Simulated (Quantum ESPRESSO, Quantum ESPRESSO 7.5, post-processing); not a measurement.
# 2H-CrSe2, 1 layer: cutoff convergence

Aim: how far one choice must go before the vacuum level and the energy of 2H-CrSe2, 1 layer stand still, and what it costs.

Main program and level: Quantum ESPRESSO 7.5; plane-wave DFT, PBE, GBRV ultrasoft pseudopotentials.

Report form: the programs' logs are mostly left out.

### Step 1. The structure

The cell holds 3 atoms: 2 Se and 1 Cr. Its edges and angles: a = 3.210 Å, b = 3.210 Å, c = 20.269 Å, α = 90.0°, β = 90.0°, γ = 120.0°. It derives from CrSe2. Vacuum lies along c.

This sheet is a model structure: its symmetry is held, and its stability is not tested here.

This run has no spin polarisation, although Cr can carry a moment. A spin-polarised state was not tried and may lie lower.

### Step 2. SCF with pw.x: ecutwfc 60 Ry, ecutrho 300 Ry

The first run is the reference of the series.

c0.in

```
&control
  prefix = 'c0'
  outdir = './out'
  pseudo_dir = './pseudo'
  calculation = 'scf'
  tprnfor = .true.
/
&system
  ibrav = 0
  nat = 3
  ntyp = 2
  ecutwfc = 60
  ecutrho = 300
  occupations = 'smearing'
  smearing = 'fd'
  degauss = 0.004
  assume_isolated = 'esm'
  esm_bc = 'bc1'
/
&electrons
  conv_thr = 1e-07
  mixing_beta = 0.4
  electron_maxstep = 120
  mixing_mode = 'local-TF'
/
ATOMIC_SPECIES
  Se  78.9710  se_pbe_v1.uspp.F.UPF
  Cr  51.9961  cr_pbe_v1.5.uspp.F.UPF
CELL_PARAMETERS angstrom
  3.21000000000000 0.00000000000000 0.00000000000000
  -1.60500000000000 2.77994154614805 0.00000000000000
  0.00000000000000 0.00000000000000 20.26872513374863
ATOMIC_POSITIONS crystal
  Se  0.333333333333 0.666666666667 -0.080634699819
  Cr  0.000000000000 0.000000000000 0.000000000000
  Se  0.333333333333 0.666666666667 0.080634699819
K_POINTS automatic
  12 12 1 0 0 0
```

The run is started by

```bash
$ OMP_NUM_THREADS=1 mpirun -n 4 pw.x -nk 4 -in c0.in > c0.out
```

The job ended after 36 s (4 MPI ranks of Intel Xeon Platinum 8488C (Sapphire Rapids), shared host; peak memory 0.8 GiB; 2.4 min of CPU time).

Numbers from this step:

- free energy: -3575.5953 eV
- Fermi energy: -4.765 eV
- valence top, on the run's zero: -5.149 eV
- conduction bottom, on the run's zero: -4.367 eV
- gap by band count: 0.7822 eV
- vacuum line at the lower end of the cell, over the valence top: 5.149 eV
- vacuum line at the upper end of the cell, over the valence top: 5.149 eV

Electrostatic potential energy of an electron; zero at the highest filled level of the SCF mesh. The potential energy, planar mean by z:

```
z (Å)  potential energy, planar mean (eV)
  -10                                5.15
   -9                                5.15
   -8                                5.15
   -7                                5.15
   -6                                5.15
   -5                                5.15
   -4                                5.10
   -3                                4.19
   -2                               -11.1
   -1                               -5.77
    0                               -16.6
    1                               -5.77
    2                               -11.1
    3                                4.19
    4                                5.10
    5                                5.15
    6                                5.15
    7                                5.15
    8                                5.15
    9                                5.15
   10                                5.15
```

The program's own clock; routines nest. Time by routine:

```
  routine  wall time (s)  calls
    PWSCF          34.87      1
electrons          31.82      1
  c_bands          16.95     17
  cegterg          14.35     85
    h_psi          11.04    527
 vloc_psi           9.23    527
     fftw           8.55  11039
  mix_rho           5.67     17
 sum_band           4.83     17
     newd           2.97     18
     ffts           2.57   1853
 init_run           2.41      1
 v_of_rho           1.53     18
   calbec           1.24    632
```

The vacuum levels are read from the outermost 0.7 Å of the cell on either side.

The run needed 17 iterations to bring the estimated error under 1e-07 Ry; the largest force on any atom, held or free, is 0.88 eV/Å.

Inside the slab this potential holds the local part of the pseudopotentials, which can be repulsive at the nuclei; only its value in the vacuum has a meaning of its own.

### Step 3. Ground state: ecutwfc 50 Ry, ecutrho 250 Ry

c1.in, as its differences from the input of step 2:

```diff
@@ -1,3 +1,3 @@
 &control
-  prefix = 'c0'
+  prefix = 'c1'
   outdir = './out'
@@ -11,4 +11,4 @@
   ntyp = 2
-  ecutwfc = 60
-  ecutrho = 300
+  ecutwfc = 50
+  ecutrho = 250
   occupations = 'smearing'
```

The run is started by

```bash
$ OMP_NUM_THREADS=1 mpirun -n 4 pw.x -nk 4 -in c1.in > c1.out
```

The job ended after 33 s (4 MPI ranks; peak memory 0.62 GiB).

This step gave:

| Property | Result |
| --- | --- |
| free energy | -3575.5933 eV |
| gap by band count | 0.7821 eV |

The program's own clock; routines nest. Time by routine:

```
  routine  wall time (s)  calls
    PWSCF          32.35      1
electrons          29.52      1
  c_bands          15.49     20
  cegterg          13.27    100
    h_psi          10.65    572
 vloc_psi           9.14    572
     fftw           8.94  12692
  mix_rho           5.72     20
 sum_band           4.61     20
     ffts           3.03   2310
     newd           2.56     21
 init_run           2.25      1
 v_of_rho            1.2     21
   calbec           1.05    692
```

Counted from each run's own zero (the valence top), the vacuum level differs from the first run's by -0 meV.

### Step 4. SCF with pw.x: ecutwfc 40 Ry, ecutrho 200 Ry

c2.in, as its differences from the input of step 3:

```diff
@@ -1,3 +1,3 @@
 &control
-  prefix = 'c1'
+  prefix = 'c2'
   outdir = './out'
@@ -11,4 +11,4 @@
   ntyp = 2
-  ecutwfc = 50
-  ecutrho = 250
+  ecutwfc = 40
+  ecutrho = 200
   occupations = 'smearing'
```

The run is started by

```bash
$ OMP_NUM_THREADS=1 mpirun -n 4 pw.x -nk 4 -in c2.in > c2.out
```

The job ended after 29 s (4 MPI ranks; peak memory 0.52 GiB; 1.9 min of CPU time).

Numbers from this step:

- free energy: -3575.5892 eV
- Fermi energy: -4.760 eV
- valence top, on the run's zero: -5.144 eV
- conduction bottom, on the run's zero: -4.362 eV
- gap by band count: 0.7819 eV
- vacuum line at the lower end of the cell, over the valence top: 5.144 eV
- vacuum line at the upper end of the cell, over the valence top: 5.144 eV

The program's own clock; routines nest. Time by routine:

```
  routine  wall time (s)  calls
    PWSCF          28.21      1
electrons          25.57      1
  c_bands          12.35     29
  cegterg           10.3    145
    h_psi           7.82    761
 vloc_psi           6.38    761
     fftw           5.94  17589
  mix_rho           5.18     29
 sum_band           4.35     29
     newd           2.52     30
     ffts           2.37   3433
 init_run           2.27      1
 v_of_rho           1.17     30
      fft           1.08    399
```

Counted from each run's own zero (the valence top), the vacuum level differs from the first run's by -5 meV.

### Step 5. SCF with pw.x: ecutwfc 34 Ry, ecutrho 170 Ry

c3.in, as its differences from the input of step 4:

```diff
@@ -1,3 +1,3 @@
 &control
-  prefix = 'c2'
+  prefix = 'c3'
   outdir = './out'
@@ -11,4 +11,4 @@
   ntyp = 2
-  ecutwfc = 40
-  ecutrho = 200
+  ecutwfc = 34
+  ecutrho = 170
   occupations = 'smearing'
```

The run is started by

```bash
$ OMP_NUM_THREADS=1 mpirun -n 4 pw.x -nk 4 -in c3.in > c3.out
```

It took 19 s on 4 MPI ranks; peak memory 0.44 GiB.

Read from the output:

| Property | Result |
| --- | --- |
| free energy | -3575.5689 eV |
| Fermi energy | -4.762 eV |
| valence top, on the run's zero | -5.146 eV |
| conduction bottom, on the run's zero | -4.365 eV |
| gap by band count | 0.7813 eV |
| vacuum line at the lower end of the cell, over the valence top | 5.146 eV |
| vacuum line at the upper end of the cell, over the valence top | 5.146 eV |

The program's own clock; routines nest. Time by routine:

```
  routine  wall time (s)  calls
    PWSCF          17.98      1
electrons          15.44      1
  c_bands           8.53     22
  cegterg           7.44    110
    h_psi           6.18    610
     fftw           5.37  13202
 vloc_psi           5.32    610
  mix_rho           3.39     22
 init_run           2.26      1
     ffts           2.17   2628
 sum_band           2.09     22
   hinit0           0.92      1
     newd           0.85     23
  potinit           0.72      1
```

Counted from each run's own zero (the valence top), the vacuum level differs from the first run's by -3 meV.

### Step 6. Ground state: ecutwfc 28 Ry, ecutrho 140 Ry

c4.in, as its differences from the input of step 5:

```diff
@@ -1,3 +1,3 @@
 &control
-  prefix = 'c3'
+  prefix = 'c4'
   outdir = './out'
@@ -11,4 +11,4 @@
   ntyp = 2
-  ecutwfc = 34
-  ecutrho = 170
+  ecutwfc = 28
+  ecutrho = 140
   occupations = 'smearing'
```

The run is started by

```bash
$ OMP_NUM_THREADS=1 mpirun -n 4 pw.x -nk 4 -in c4.in > c4.out
```

Run time: 16 s. Hardware: 4 MPI ranks; peak memory 0.39 GiB.

Numbers from this step:

- free energy: -3575.1267 eV
- Fermi energy: -4.776 eV
- valence top, on the run's zero: -5.158 eV
- conduction bottom, on the run's zero: -4.382 eV
- gap by band count: 0.7762 eV
- vacuum line at the lower end of the cell, over the valence top: 5.158 eV
- vacuum line at the upper end of the cell, over the valence top: 5.158 eV

The program's own clock; routines nest. Time by routine:

```
  routine  wall time (s)  calls
    PWSCF          15.47      1
electrons          14.02      1
  c_bands           7.59     26
  cegterg           6.64    130
    h_psi           5.43    609
     fftw           4.85  14980
 vloc_psi           4.74    609
  mix_rho           3.13     26
 sum_band           1.93     26
     ffts           1.81   2856
 init_run           1.15      1
     newd           0.75     27
   hinit0           0.67      1
 v_of_rho           0.62     27
```

Counted from each run's own zero (the valence top), the vacuum level differs from the first run's by +9 meV.

### Step 7. Self-consistent run: ecutwfc 22 Ry, ecutrho 110 Ry

c5.in, as its differences from the input of step 6:

```diff
@@ -1,3 +1,3 @@
 &control
-  prefix = 'c4'
+  prefix = 'c5'
   outdir = './out'
@@ -11,4 +11,4 @@
   ntyp = 2
-  ecutwfc = 28
-  ecutrho = 140
+  ecutwfc = 22
+  ecutrho = 110
   occupations = 'smearing'
```

The run is started by

```bash
$ OMP_NUM_THREADS=1 mpirun -n 4 pw.x -nk 4 -in c5.in > c5.out
```

Wall time 8.6 s (4 MPI ranks); peak memory 0.33 GiB.

Numbers from this step:

```
free energy                                                    : -3570.6388 eV
Fermi energy                                                   : -4.849 eV
valence top, on the run's zero                                 : -5.211 eV
conduction bottom, on the run's zero                           : -4.484 eV
gap by band count                                              : 0.7269 eV
vacuum line at the lower end of the cell, over the valence top : 5.211 eV
vacuum line at the upper end of the cell, over the valence top : 5.211 eV
```

The program's own clock; routines nest. Time by routine:

```
    routine  wall time (s)  calls
      PWSCF           7.97      1
  electrons            5.8      1
    c_bands           3.05     21
    cegterg           2.62    105
      h_psi           2.26    485
   vloc_psi           1.88    485
   init_run           1.87      1
       fftw           1.79  11589
    mix_rho           1.05     21
       ffts           1.01   1911
   sum_band           0.89     21
     hinit0           0.71      1
    potinit           0.65      1
interpolate           0.63     22
```

Counted from each run's own zero (the valence top), the vacuum level differs from the first run's by +62 meV.

### Step 8. Ground state: ecutwfc 18 Ry, ecutrho 90 Ry

c6.in, as its differences from the input of step 7:

```diff
@@ -1,3 +1,3 @@
 &control
-  prefix = 'c5'
+  prefix = 'c6'
   outdir = './out'
@@ -11,4 +11,4 @@
   ntyp = 2
-  ecutwfc = 22
-  ecutrho = 110
+  ecutwfc = 18
+  ecutrho = 90
   occupations = 'smearing'
```

The run is started by

```bash
$ OMP_NUM_THREADS=1 mpirun -n 4 pw.x -nk 4 -in c6.in > c6.out
```

Run time: 8.2 s. Hardware: 4 MPI ranks; peak memory 0.3 GiB; 32 s of CPU time.

Read from the output:

* free energy: -3554.4105 eV
* energy at zero smearing: -3554.4101 eV
* Fermi energy: -5.084 eV
* valence top, on the run's zero: -5.337 eV
* conduction bottom, on the run's zero: -4.832 eV
* gap by band count: 0.5047 eV
* vacuum line at the lower end of the cell, over the valence top: 5.336 eV
* vacuum line at the upper end of the cell, over the valence top: 5.336 eV

The program's own clock; routines nest. Time by routine:

```
  routine  wall time (s)  calls
    PWSCF           7.51      1
electrons           5.69      1
  c_bands           3.32     24
  cegterg           2.91    120
    h_psi           2.45    543
     fftw           2.21  13346
 vloc_psi           2.14    543
 init_run           1.63      1
   hinit0           0.96      1
 sum_band           0.88     24
  mix_rho           0.83     24
     ffts           0.77   1668
      fft           0.68    334
  potinit           0.38      1
```

Counted from each run's own zero (the valence top), the vacuum level differs from the first run's by +187 meV.

### Step 9. Ground state: ecutwfc 40 Ry, ecutrho 160 Ry

c7.in, as its differences from the input of step 8:

```diff
@@ -1,3 +1,3 @@
 &control
-  prefix = 'c6'
+  prefix = 'c7'
   outdir = './out'
@@ -11,4 +11,4 @@
   ntyp = 2
-  ecutwfc = 18
-  ecutrho = 90
+  ecutwfc = 40
+  ecutrho = 160
   occupations = 'smearing'
```

The run is started by

```bash
$ OMP_NUM_THREADS=1 mpirun -n 4 pw.x -nk 4 -in c7.in > c7.out
```

Wall time 19 s (4 MPI ranks); peak memory 0.45 GiB; 76 s of CPU time.

Read from the output:

| Property | Result |
| --- | --- |
| free energy | -3575.5892 eV |
| Fermi energy | -4.761 eV |
| valence top, on the run's zero | -5.145 eV |
| conduction bottom, on the run's zero | -4.364 eV |
| gap by band count | 0.7818 eV |
| vacuum line at the lower end of the cell, over the valence top | 5.145 eV |
| vacuum line at the upper end of the cell, over the valence top | 5.145 eV |

The program's own clock; routines nest. Time by routine:

```
  routine  wall time (s)  calls
    PWSCF          18.53      1
electrons          16.73      1
  c_bands           9.83     22
  cegterg           8.17    110
    h_psi           6.26    624
 vloc_psi           5.12    624
     fftw           4.77  13818
  mix_rho           3.55     22
 sum_band           2.05     22
 init_run            1.5      1
     ffts           1.31   2457
   hinit0           0.91      1
     newd           0.78     23
   calbec           0.78    754
```

Counted from each run's own zero (the valence top), the vacuum level differs from the first run's by -4 meV.

### Step 10. SCF with pw.x: ecutwfc 40 Ry, ecutrho 320 Ry

c8.in, as its differences from the input of step 9:

```diff
@@ -1,3 +1,3 @@
 &control
-  prefix = 'c7'
+  prefix = 'c8'
   outdir = './out'
@@ -12,3 +12,3 @@
   ecutwfc = 40
-  ecutrho = 160
+  ecutrho = 320
   occupations = 'smearing'
```

The run is started by

```bash
$ OMP_NUM_THREADS=1 mpirun -n 4 pw.x -nk 4 -in c8.in > c8.out
```

Wall time 29 s (4 MPI ranks); peak memory 0.7 GiB; 1.9 min of CPU time.

Numbers from this step:

```
free energy                                                    : -3575.5891 eV
Fermi energy                                                   : -4.762 eV
valence top, on the run's zero                                 : -5.146 eV
gap by band count                                              : 0.7821 eV
vacuum line at the lower end of the cell, over the valence top : 5.146 eV
vacuum line at the upper end of the cell, over the valence top : 5.146 eV
```

The program's own clock; routines nest. Time by routine:

```
  routine  wall time (s)  calls
    PWSCF          27.89      1
electrons          25.25      1
  c_bands          10.08     22
  cegterg           8.42    110
    h_psi           6.39    651
 sum_band           5.27     22
 vloc_psi           5.21    651
     fftw           4.92  14272
     newd           3.94     23
  mix_rho           3.78     22
 v_of_rho           2.26     23
 init_run           2.06      1
     ffts           1.84   2534
      fft           1.19    308
```

Counted from each run's own zero (the valence top), the vacuum level differs from the first run's by -3 meV.

### Step 11. The series side by side

All levels:

```
                        level  vacuum level over the valence top (eV)  its change from the first (meV)  energy from the first (meV an atom)  SCF iterations  wall time (s)  peak memory (GiB)  CPU time (s)
ecutwfc 60 Ry, ecutrho 300 Ry                                   5.149                                0                                    0              17          35.55                0.8         141.4
ecutwfc 50 Ry, ecutrho 250 Ry                                   5.149                          -0.4036                               0.6714              20          33.01               0.62         131.2
ecutwfc 40 Ry, ecutrho 200 Ry                                   5.144                           -4.909                                 2.04              29          28.86               0.52         114.7
ecutwfc 34 Ry, ecutrho 170 Ry                                   5.146                           -3.123                                8.818              22          18.64               0.44         73.81
ecutwfc 28 Ry, ecutrho 140 Ry                                   5.158                            8.727                                156.2              26          16.15               0.39         63.77
ecutwfc 22 Ry, ecutrho 110 Ry                                   5.211                            61.62                                 1652              21           8.63               0.33         33.76
 ecutwfc 18 Ry, ecutrho 90 Ry                                   5.336                            187.1                                 7062              24           8.17                0.3         31.91
ecutwfc 40 Ry, ecutrho 160 Ry                                   5.145                           -3.637                                2.043              22          19.19               0.45         75.99
ecutwfc 40 Ry, ecutrho 320 Ry                                   5.146                           -2.825                                2.061              22          28.54                0.7         113.4
```

### Step 12. Summary of results

```
vacuum level over the valence top, ecutwfc 60 Ry, ecutrho 300 Ry                                                   : 5.149 eV
cheapest step of the main series that, with all steps before it, keeps the vacuum level within 20 meV of the first : ecutwfc 28 Ry, ecutrho 140 Ry: +9 meV, 64 s of CPU time against 2.4 min
setting with the largest shift of the level                                                                        : ecutwfc 18 Ry, ecutrho 90 Ry: +187 meV
```

**Reading.** The cheapest step of the main series that, with all steps before it, keeps the vacuum level within 20 meV of the first is ecutwfc 28 Ry, ecutrho 140 Ry: +9 meV, 64 s of CPU time against 2.4 min. Over the series the energy moves by up to 7062 meV an atom and the vacuum level by up to 187 meV. The times come from a shared host and are rough. Peak memory is sampled during the run and can miss the peak. The geometry is as built, not relaxed.

[Logs are printed without paths, hosts, clocks, repeated set-up lines and the standing remarks that a program may print on its own settings, such as how far it seeks lower states.]

[Hosts, paths, dates, database ids (printed as entryN), source tags and the programs' standing remarks are cut or masked in the printed files.]

[Maps of the electrostatic potential energy from the unnamed code leave out the sawtooth potential of an applied field or a dipole correction, so their vacuum need not be flat; planar profiles and work functions include it.]
